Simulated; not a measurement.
# 1T-ZrSSe monolayer in a perpendicular field

Aim: how the 1T-ZrSSe monolayer screens a field along its normal, and what the field does to its bands. A positive field points along +c.

Method: plane-wave DFT, r2SCAN-D4, built-in PAW, in the first sound run; inputs show where later runs differ.

### Step 1. The starting structure

The cell holds 3 atoms: 1 Se, 1 Zr and 1 S. Its edges and angles: a = 3.740 Å, b = 3.740 Å, c = 21.302 Å, α = 90.0°, β = 90.0°, γ = 120.0°. Vacuum lies along c.

### Step 2. Relaxing the slab

The starting cell is a guess, so the in-plane lattice and the atoms are relaxed first, with the slab cut off from its images along the normal. The program lengthens the vector along the normal by itself, so c and the volume that it reports differ from the typed ones.

The input, input.yaml:

```yaml
crystal:
  lattice:
    - [3.74, 0.0, 0.0]
    - [-1.87, 3.2389350102, 0.0]
    - [0.0, 0.0, 21.30225778]
  atoms:
    - { symbol: Se, position: [0.6666666667, 0.3333333333, 0.4224904277] }
    - { symbol: Zr, position: [0.0, 0.0, 0.5057999407] }
    - { symbol: S, position: [0.3333333333, 0.6666666667, 0.5775095723] }
  periodic: [true, true, false]
kpoints:
  mp_grid: { grid: [12, 12, 1] }
hamiltonian:
  xc: r2scan
  dispersion: d4
scf:
  occupations: { method: fermi_dirac, width: 0.05 }
  convergence: { dr2_threshold: 1.0e-09 }
relax:
  f_tol: 0.004
  max_steps: 90
  cell: {}
output:
  write_potential: true
  write_density: true
  volumetric_format: npy
```

The run is started by

```bash
dft run input.yaml --threads 4 --pin off --max-ram 6144MiB --backend cpu --events-out ev --progress --plain --runs-dir out
```

Numbers of over 12 decimals in the logs are rounded to 6 here.

The log of the run:

```text
Warning: crystal.periodic: the lattice vector that does not repeat stood 0.000° off the slab's normal, 21.302 Å along it as the deck builds it. The run solves the slab on a vector along the normal, 30.405 Å long, with every atom where it was (on the deck's vector they left 18.00 Å outside them, and the widest stretch free of ions among them is 1.77 Å). A fractional position that the run reports is one of the run's ce [...]
Warning: relax.cell: scf.convergence.dr2_threshold = 1e-9 eV is looser than the 1.69539358491e-10 eV advised for a relaxation that steers and ends on the stress (1e-10 eV for each atom of the cell: 3, times the square of relax.cell.stress_2d_tol = 0.05 N/m over 13.3 Å (the atoms' height at the walk's start and 5 Å past either face), 3.759e-2 GPa, over a crystal's default 0.05). What an SCF threshold leaves in a stress goes as its square root, and in the free energy as the threshold itself, and one threshold admits the most on a small cell: [figures from the program's tests cut] Set scf.convergence.dr2_threshold to 1.69539358491e-10 eV or tighter. [rest of the remark cut]
crystal.periodic: the lattice vector that does not repeat stood 0.000° off the slab's normal, 21.302 Å along it as the deck builds it. The run solves the slab on a vector along the normal, 30.405 Å long, with every atom where it was (on the deck's vector they left 18.00 Å outside them, and the widest stretch free of ions among them is 1.77 Å). A fractional position that the run reports is one of the run's cell, which [...]
Engine: dft, aarch64-unknown-linux-gnu
Pseudopotentials: kind: paw
Pseudopotential: Se, paw, valence charge 16, recommended cutoff 500 eV (meta_gga), Se.paw
Pseudopotential: Zr, paw, valence charge 12, recommended cutoff 500 eV (meta_gga), Zr.paw
Pseudopotential: S, paw, valence charge 6, recommended cutoff 500 eV (meta_gga), S.paw
Functional definition: r2SCAN
  parameter k0 = 0.174
  parameter k1 = 0.065
  parameter a1 = 4.9479
  exchange = r2scan_x(k0 = k0, k1 = k1, a1 = a1)
  correlation = r2scan_c
Crystal: 3 atoms, lattice volume = 368.309 Å³
Basis set: ecut = 500 eV, 9279 PW (Γ), exchange–correlation on 120×120×900 points (64 copies of the dense FFT grid, shifted against one another)
Bands: 21, of which v1, the nominal top of the filled ones, is band 17 counted from 1 (16 counted from 0)
Symmetry: 6 space group operations
Space group: P3m1 (ITA 156), of the structure as read, at distance tolerance 7.2e-5 Å
k-points: 19 of 144 (time reversal used)
Non-local potential: Se, projectors of the file, l = 0: 2, l = 1: 2, l = 2: 3, l = 3: 1
Non-local potential: Zr, projectors of the file, l = 0: 3, l = 1: 2, l = 2: 2, l = 3: 2
Non-local potential: S, projectors of the file, l = 0: 2, l = 1: 2, l = 2: 2
PAW form: soft (Blöchl's): semilocal exchange-correlation on the pseudo side does not see the compensation charge
PAW frozen core: Se, regenerated for the run's functional (the file was generated under x = pbe(κ = 0.804, μ = 0.219515), c = pbe(β = 0.066725))
PAW frozen core: Zr, regenerated for the run's functional (the file was generated under x = pbe(κ = 0.804, μ = 0.219515), c = pbe(β = 0.066725))
PAW frozen core: S, regenerated for the run's functional (the file was generated under x = pbe(κ = 0.804, μ = 0.219515), c = pbe(β = 0.066725))
PAW one-centre angular grid: Se, 590 points (default); XC on 160 Gauss nodes
PAW one-centre angular grid: Zr, 590 points (default); XC on 160 Gauss nodes
PAW one-centre angular grid: S, 302 points (default); XC on 160 Gauss nodes
Initial density: superposition of atomic densities (neutral atoms: chi_scale 0, normalization atom), corrected by the library's trained network
Initial wavefunctions: pseudopotential atomic-orbital guess
Functional: x = r2scan, c = r2scan; τ floored in thin density (d = 2e-4 eV/Å³)
SCF iter   1: F=—  HF=-10583.947988 eV  |F-HF|=—  |Δ(HF+E_count)|=         —  Δρ=4.60e-3  dr2=3.51e-1  dr2_τ=2.52e-2  ethr=1.77e-3  ⟨swp⟩=11.1  Hψ=2789  notcnv=0
preconditioner: auto → none  [insulator: Δε(μ)=0.879 eV  Ē_g=7.868 eV  σ=0.050 eV  W_gap=1.00  n_scr=16 (ndim 8)  ℏωp=7.7 eV  f_vac=0.769  D(μ)=0.00/eV (n_scr^D=0)  ε∞_Penn≈2.0]
SCF iter   2: F=—  HF=-10584.248005 eV  |F-HF|=—  |Δ(HF+E_count)|=   3.00e-1  Δρ=1.01e-2  dr2=3.42e0  dr2_τ=4.35e-2  ethr=1.03e-3  ⟨swp⟩=5.2  Hψ=1052  notcnv=0  recentre
preconditioner: auto → LDOS  [metal: Δε(μ)=0.116 eV  Ē_g=7.386 eV  σ=0.050 eV  W_gap=0.48  n_scr=16 (ndim 8)  ℏωp=7.7 eV  f_vac=0.769  D(μ)=0.33/eV (n_scr^D=2)  β→1.0]
SCF iter   3: F=—  HF=-10583.931571 eV  |F-HF|=—  |Δ(HF+E_count)|=   3.16e-1  Δρ=2.16e-3  dr2=8.22e-2  dr2_τ=7.20e-4  ethr=1.03e-3  ⟨swp⟩=3.9  Hψ=793  notcnv=0
SCF iter   4: F=—  HF=-10583.925024 eV  |F-HF|=—  |Δ(HF+E_count)|=   6.55e-3  Δρ=7.02e-4  dr2=4.37e-3  dr2_τ=1.60e-4  ethr=2.42e-4  ⟨swp⟩=2.5  Hψ=677  notcnv=0
SCF iter   5: F=—  HF=-10583.925578 eV  |F-HF|=—  |Δ(HF+E_count)|=   5.54e-4  Δρ=2.60e-4  dr2=7.89e-4  dr2_τ=1.41e-5  ethr=1.29e-5  ⟨swp⟩=2.9  Hψ=729  notcnv=0
SCF iter   6: F=—  HF=-10583.925476 eV  |F-HF|=—  |Δ(HF+E_count)|=   1.02e-4  Δρ=6.66e-5  dr2=3.27e-5  dr2_τ=1.34e-6  ethr=2.32e-6  ⟨swp⟩=2.9  Hψ=603  notcnv=0
SCF iter   7: F=—  HF=-10583.925483 eV  |F-HF|=—  |Δ(HF+E_count)|=   7.42e-6  Δρ=1.83e-5  dr2=2.51e-6  dr2_τ=1.14e-7  ethr=9.62e-8  ⟨swp⟩=3.0  Hψ=717  notcnv=0
SCF iter   8: F=—  HF=-10583.925490 eV  |F-HF|=—  |Δ(HF+E_count)|=   6.57e-6  Δρ=5.37e-6  dr2=1.07e-7  dr2_τ=1.14e-8  ethr=7.38e-9  ⟨swp⟩=3.0  Hψ=694  notcnv=0
SCF iter   9: F=—  HF=-10583.925490 eV  |F-HF|=—  |Δ(HF+E_count)|=   2.85e-8  Δρ=2.11e-6  dr2=2.31e-8  dr2_τ=5.30e-10  ethr=3.13e-10  ⟨swp⟩=3.3  Hψ=804  notcnv=0
SCF iter  10: F=—  HF=-10583.925490 eV  |F-HF|=—  |Δ(HF+E_count)|=   2.60e-9  Δρ=4.83e-7  dr2=1.56e-9  dr2_τ=4.05e-11  ethr=6.81e-11  ⟨swp⟩=3.3  Hψ=805  notcnv=0
SCF iter  11: F=-10583.925490 eV  HF=-10583.925490 eV  |F-HF|=1.02e-10  |Δ(HF+E_count)|=  3.89e-10  Δρ=8.40e-8  dr2=9.72e-11  dr2_τ=2.08e-12  ethr=2.94e-12  ⟨swp⟩=11.6  Hψ=2933  notcnv=0
SCF 1 converged in 11 iterations: F = -10583.925490 eV  dr2 = 9.72e-11
  greatest PAW one-centre occupation: 1.000 electrons in one spin orbital (limit 2), on the Se atom at site 0 (counted from 0), in its partial waves of l = 2
relax step   1: F+E_penalty+E_count = -10583.92549010 eV  Δ(F+E_penalty+E_count) = +0.000e0 eV  max|allowed force component| = 1.603e0 eV/Å  Δτ_max = 0.0000 Å  P = -2.939 N/m  Ω = 368.309 Å³  fix = [c, alpha, beta]  reactions: c -0.000 N/m  (11 SCF iters, accepted)
Crystal: 3 atoms, lattice volume = 366.395 Å³
Initial density: handed on by an earlier stage of this run
[...]
preconditioner: auto → none  [insulator: Δε(μ)=1.155 eV  Ē_g=8.074 eV  σ=0.050 eV  W_gap=1.00  n_scr=16 (ndim 8)  ℏωp=7.7 eV  f_vac=0.778  D(μ)=0.00/eV (n_scr^D=0)  ε∞_Penn≈1.9]
SCF iter   2: F=—  HF=-10584.175505 eV  |F-HF|=—  |Δ(HF+E_count)|=   6.62e-3  Δρ=1.65e-3  dr2=4.51e-2  dr2_τ=1.56e-3  ethr=6.41e-5  ⟨swp⟩=3.6  Hψ=874  notcnv=0
SCF iter   3: F=—  HF=-10584.168244 eV  |F-HF|=—  |Δ(HF+E_count)|=   7.26e-3  Δρ=5.29e-4  dr2=2.58e-3  dr2_τ=1.81e-5  ethr=6.41e-5  ⟨swp⟩=2.4  Hψ=625  notcnv=0
SCF iter   4: F=—  HF=-10584.167789 eV  |F-HF|=—  |Δ(HF+E_count)|=   4.55e-4  Δρ=2.98e-4  dr2=4.88e-4  dr2_τ=1.23e-5  ethr=7.60e-6  ⟨swp⟩=3.2  Hψ=655  notcnv=0
SCF iter   5: F=—  HF=-10584.167821 eV  |F-HF|=—  |Δ(HF+E_count)|=   3.12e-5  Δρ=8.79e-5  dr2=2.41e-5  dr2_τ=1.53e-6  ethr=1.44e-6  ⟨swp⟩=3.2  Hψ=780  notcnv=0
SCF iter   6: F=—  HF=-10584.167834 eV  |F-HF|=—  |Δ(HF+E_count)|=   1.38e-5  Δρ=4.79e-5  dr2=9.88e-6  dr2_τ=9.75e-7  ethr=7.10e-8  ⟨swp⟩=2.9  Hψ=834  notcnv=0
SCF iter   7: F=—  HF=-10584.167832 eV  |F-HF|=—  |Δ(HF+E_count)|=   2.82e-6  Δρ=1.37e-5  dr2=7.14e-7  dr2_τ=2.93e-8  ethr=2.90e-8  ⟨swp⟩=2.8  Hψ=645  notcnv=0
SCF iter   8: F=—  HF=-10584.167843 eV  |F-HF|=—  |Δ(HF+E_count)|=   1.19e-5  Δρ=3.02e-6  dr2=3.14e-8  dr2_τ=2.98e-9  ethr=2.10e-9  ⟨swp⟩=3.6  Hψ=907  notcnv=0
SCF iter   9: F=—  HF=-10584.167843 eV  |F-HF|=—  |Δ(HF+E_count)|=   4.32e-9  Δρ=1.34e-6  dr2=6.96e-9  dr2_τ=2.66e-10  ethr=9.25e-11  ⟨swp⟩=3.2  Hψ=859  notcnv=0
SCF iter  10: F=-10584.167843 eV  HF=-10584.167843 eV  |F-HF|=2.44e-10  |Δ(HF+E_count)|=   3.32e-9  Δρ=3.04e-7  dr2=3.06e-10  dr2_τ=8.78e-11  ethr=2.94e-12  ⟨swp⟩=10.1  Hψ=3378  notcnv=0
SCF 3 converged in 10 iterations: F = -10584.167843 eV  dr2 = 3.06e-10
relax step   3: F+E_penalty+E_count = -10584.16784349 eV  Δ(F+E_penalty+E_count) = -2.180e-2 eV  max|allowed force component| = 5.472e-2 eV/Å  Δτ_max = 0.0436 Å  P = -0.151 N/m  Ω = 369.037 Å³  energy of the carried Pulay correction = -2.896e-5 eV  fix = [c, alpha, beta]  reactions: c -0.000 N/m  (10 SCF iters, accepted)
[...]
relax step   4: F+E_penalty+E_count = -10584.16809411 eV  Δ(F+E_penalty+E_count) = -2.506e-4 eV  max|allowed force component| = 4.968e-3 eV/Å  Δτ_max = 0.0038 Å  P = -0.008 N/m  Ω = 368.750 Å³  energy of the carried Pulay correction = -1.758e-5 eV  fix = [c, alpha, beta]  reactions: c -0.000 N/m  (8 SCF iters, accepted)
[...]
relax step   5: F+E_penalty+E_count = -10584.16809655 eV  Δ(F+E_penalty+E_count) = -2.442e-6 eV  max|allowed force component| = 1.062e-3 eV/Å  Δτ_max = 0.0002 Å  P = +0.000 N/m  Ω = 368.719 Å³  energy of the carried Pulay correction = -1.634e-5 eV  fix = [c, alpha, beta]  reactions: c +0.000 N/m  (6 SCF iters, accepted)
Initial wavefunctions: pseudopotential atomic-orbital guess (no wavefunctions were taken with the density)
iter 1 solved again at ethr=5.99e-8 eV; its pass at ethr=3.10e-3 eV (dr2=2.04e-5 eV) is discarded
SCF iter   1: F=—  HF=-10584.168050 eV  |F-HF|=—  |Δ(HF+E_count)|=         —  Δρ=5.25e-6  dr2=2.74e-9  dr2_τ=1.60e-9  ethr=5.99e-8  ⟨swp⟩=5.9  Hψ=4714  notcnv=0
eigensolver tolerance schedule: the retry pair's looser diagonalisation over-reported the residual by 7438.33 of it (diagonalisation noise at 0.17 of the residual, at the tolerance the schedule requests for it); recorded, not acted on — ethr = c·dr2/N_el stays at c = 1.0e-1
SCF iter   2: F=—  HF=-10584.168093 eV  |F-HF|=—  |Δ(HF+E_count)|=   4.28e-5  Δρ=2.67e-6  dr2=3.40e-9  dr2_τ=3.54e-9  ethr=8.06e-12  ⟨swp⟩=6.3  Hψ=1552  notcnv=0
SCF iter   3: F=—  HF=-10584.168100 eV  |F-HF|=—  |Δ(HF+E_count)|=   6.95e-6  Δρ=1.76e-6  dr2=6.92e-9  dr2_τ=1.23e-9  ethr=8.06e-12  ⟨swp⟩=3.7  Hψ=810  notcnv=0
SCF iter   4: F=-10584.168110 eV  HF=-10584.168108 eV  |F-HF|=2.16e-6  |Δ(HF+E_count)|=   8.03e-6  Δρ=7.22e-7  dr2=9.77e-10  dr2_τ=1.92e-10  ethr=2.94e-12  ⟨swp⟩=13.8  Hψ=3657  notcnv=0
SCF 6 converged in 4 iterations: F = -10584.168110 eV  dr2 = 9.77e-10
relax step   6: F+E_penalty+E_count = -10584.16810981 eV  Δ(F+E_penalty+E_count) = -1.326e-5 eV  max|allowed force component| = 1.096e-3 eV/Å  Δτ_max = 0.0000 Å  P = -0.000 N/m  Ω = 368.719 Å³  fix = [c, alpha, beta]  reactions: c -0.000 N/m  stress off target by 5.60e-7 N/m on what of the cell is left free  SCF on the basis re-selected at this cell (its energy is not comparable with the rows above)  (4 SCF iters)
basis re-selected at this cell: Δ(F+E_penalty+E_count) = -1.326e-5 eV, ΔP = -0.000 N/m vs the last step (what re-selecting the basis moved, of the pressure what is left beyond the Pulay correction that the steps carried, after the strain that the cell walked since its last selection, with what the two solves' SCF thresholds leave and, on support functions, any second-order correction that the steps lacked; it is no m [...]
WARN: The output density's exchange-correlation potential varies sharply where the density is thin. Do not read a vacuum level from v_tot or v_xc, or from such a field of the output density. On a cell that repeats whose density bears no net charge and no dipole along the vacuum's axis use v_es (v_loc + v_h of the components); under efield.dipole_correction with no amplitude use v_es + v_field, which holds any externa [...]
SCF converged after 4 iterations
Free energy (F): -10584.168110 eV
Harris-Foulkes:  -10584.168108 eV  (|F-HF|=2.16e-6)
Internal energy: -10584.168109 eV  (E = F + TS)
E sigma→0 (E₀):  -10584.168109 eV
Entropy (-TS):   -0.000001 eV (-0.000 meV/atom)
Fermi energy:    -5.701045 eV
--- Per-component energies (eV) ---
  E_band       = -1033.887807
  E_kinetic    = 557.341856
  E_local      = -56562.311691  (includes V_loc(G=0)·N_el)
  E_nonlocal   = -490.345063
  E_hartree    = 27864.457183
  E_xc         = -346.734942
  E_vxc        = -412.556952  (∫ρ·V_xc dr)
  E_paw        = -5504.198960  (= ΣΔE_a)
  E_vpaw       = 122.829920  (= ΣTr[D̂ρ^β])
  E_aug_tail   = -0.000198  (compensation charges beyond the density's cutoff)
  E_vtau       = 22.237830  (kinetic-family band-sum trace: ∫τ·v_τ [+ j·A + Jᵃ·Aᵃ] dr)
  E_ewald      = 23899.855659
  E_disp       = -0.192673  (pairwise vdW)
  E_core_change = -2.039279  (= ΣΔE_core)
  E_smearing   = -0.000001  (= −TS)
  E_closure    = 0.000000  (closes the sum)
  Σ components = -10584.168110   (vs F -10584.168110, Δ=0.00e0)
--- Forces (eV/Å), atoms counted from 1 ---
  atom   1  Se    -0.00000000     0.00000000    -0.00059995
  atom   2  Zr     0.00000000    -0.00000000     0.00109551
  atom   3  S      0.00000000    -0.00000000    -0.00049644
  max |Σ_I F_I| component: 8.74e-7 eV/Å
--- 2D stress c σ (N/m, compression-positive) ---
       -0.000001       0.000000      -0.000000
        0.000000      -0.000001      -0.000000
       -0.000000      -0.000000      -0.000000
  P = ½ c Tr σ = -0.0000 N/m
--- Band table (eV; the first three rows and the last of 19) ---
  k-point 0: bands = [... 13 lower, -9.1899, -7.2975, -6.2289, -6.2289, -4.6305, -4.6305, -3.7074, -1.0775]
  k-point 1: bands = [... 13 lower, -9.1543, -7.1618, -6.7082, -6.4447, -4.5497, -4.3721, -3.5931, -1.4512]
  k-point 2: bands = [... 13 lower, -9.0680, -7.7397, -6.8677, -6.8258, -4.6006, -3.8854, -3.3368, -1.8571]
  k-point 18: bands = [... 13 lower, -9.5633, -8.4143, -8.2014, -8.1162, -3.8886, -3.3314, -3.0351, -1.2793]
  the weakly bound empty levels are not read free of the cell's end (no_gap_told)
--- Relaxed structure (5 steps of the walk, 5 accepted, 1 SCFs on fresh bases) ---
  F+E_penalty+E_count = -10584.16810981 eV   max|allowed force component| = 1.096e-3 eV/Å   (the final SCF, on the basis selected at the relaxed cell)
  cell:  # Å, volume = 368.7191 Å³
    - [3.742083, 0.0, 0]
    - [-1.871042, 3.240739, 0]
    - [0, 0, 30.404516]
  atoms:
    - { symbol: Se, position: [0.666667, 0.333333, 0.301105] }
    - { symbol: Zr, position: [0, 0, 0.354232] }
    - { symbol: S, position: [0.333333, 0.666667, 0.399669] }
```

The job ended after 68 s (4 threads of Arm Neoverse V1, shared host; peak memory 1.4 GiB; 4.3 min of CPU time).

Relaxation path:

```tsv
step	energy less that of the first step (eV)	largest force component (eV/Å)	volume (Å³)
1	0.0000	1.6031	368.31
2	-0.2206	0.5533	366.39
3	-0.2424	0.0547	369.04
4	-0.2426	0.0050	368.75
5	-0.2426	0.0011	368.72
6*	-0.2426	0.0011	368.72
```

Relaxation steps marked * repeat the geometry before them on a plane-wave basis chosen anew for their cell, so energy and pressure can jump there.

Forces are held to the 6 operations that the run works with; a distortion that breaks them can't arise in this run.

```tsv
cell as run	before	after	change
a (Å)	3.740	3.742	+0.1 %
b (Å)	3.740	3.742	+0.1 %
```

The atoms that moved most (Å, along periodic axes as changes of fractional coordinates times the final cell, across vacuum about the mean position):

```tsv
atom	dx	dy	dz	length
Se1	0.000	0.000	0.155	0.155
S3	0.000	0.000	-0.151	0.151
```

The relaxed structure:

```cif
data_structure
_symmetry_space_group_name_H-M 'P 1'
_symmetry_Int_Tables_number 1
_cell_length_a 3.7421
_cell_length_b 3.7421
_cell_length_c 30.4045
_cell_angle_alpha 90.000
_cell_angle_beta 90.000
_cell_angle_gamma 120.000
_cell_volume 368.72
loop_
_atom_site_label
_atom_site_type_symbol
_atom_site_fract_x
_atom_site_fract_y
_atom_site_fract_z
_atom_site_occupancy
Se1 Se 0.66667 0.33333 0.30111 1
Zr2 Zr 0.00000 0.00000 0.35423 1
S3 S 0.33333 0.66667 0.39967 1
```

The lattice constant a goes from 3.740 to 3.742 Å.

[end of part 1 of 4]

[Logs are printed without paths, hosts, clocks, repeated set-up lines and the standing remarks that a program may print on its own settings, such as how far it seeks lower states.]

[Hosts, paths, dates, database ids (printed as entryN), source tags and the programs' standing remarks are cut or masked in the printed files.]

[Maps of the electrostatic potential energy from the program leave out the sawtooth potential of an applied field or a dipole correction, so their vacuum need not be flat; planar profiles and work functions include it.]
